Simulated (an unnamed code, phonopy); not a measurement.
```json
{"subject": "SnOs (hypothetical, Pm-3m): thermal expansion from first principles", "lattice_ang": [[3.254, 0.0, 0.0], [0.0, 3.254, 0.0], [0.0, 0.0, 3.254]], "atoms": [["Sn", 0.5, 0.5, 0.5], ["Os", 0.0, 0.0, 0.0]], "method": "DFT PBE, scalar-relativistic, plane waves, PAW", "program": "unnamed code and phonopy 4.10.0", "settings_of_one_run": "cutoff 487.2 eV, 16×16×16 k-mesh, Methfessel-Paxton occupations, smearing width 0.2 eV, highest temperature 700 K, 2×2×2 q-mesh", "cost": "8 runs, 74 min in all on 4 threads of Arm Neoverse V1, shared host (the runs of this entry)", "notes": "The structure was built from a prototype and need not be the compound’s stable phase. The program’s warnings: thermal expansion settings. C_P at room temperature is 99 % of the classical 3R an atom. In this metal the study includes the electrons’ free energy, which adds a term that grows with temperature, so the heat capacities need not level off at 3R.", "results": {"settings_of_these_figures": "PBE, 487.2 eV, k 16×16×16, q 2×2×2", "volume_expansion_coefficient_at_298_k": "29.48 1e-6/K", "c_p_at_298_k": "24.71 J/mol-atom/K", "entropy_at_298_k": "38.41 J/mol-atom/K", "isothermal_bulk_modulus_at_298_k": "183.4 GPa", "grueneisen_parameter_at_298_k": "2.338", "volume_at_298_k": "17.38 Å³/atom", "principal_linear_expansion_coefficients_at_298_k": "9.827, 9.827, 9.827 1e-6/K"}}
```

[Logs are printed without paths, hosts, clocks, repeated set-up lines and the standing remarks that a program may print on its own settings, such as how far it seeks lower states.]

[Hosts, paths, dates, database ids (printed as entryN), source tags and the programs' standing remarks are cut or masked in the printed files.]

[A step with changed settings may run another functional than the one named; its input shows which.]

[Pressures of single members of a volume series are the stress at the run's cutoff; with an incomplete basis they can lie off −dE/dV of the same runs, and they are not shown converged.]
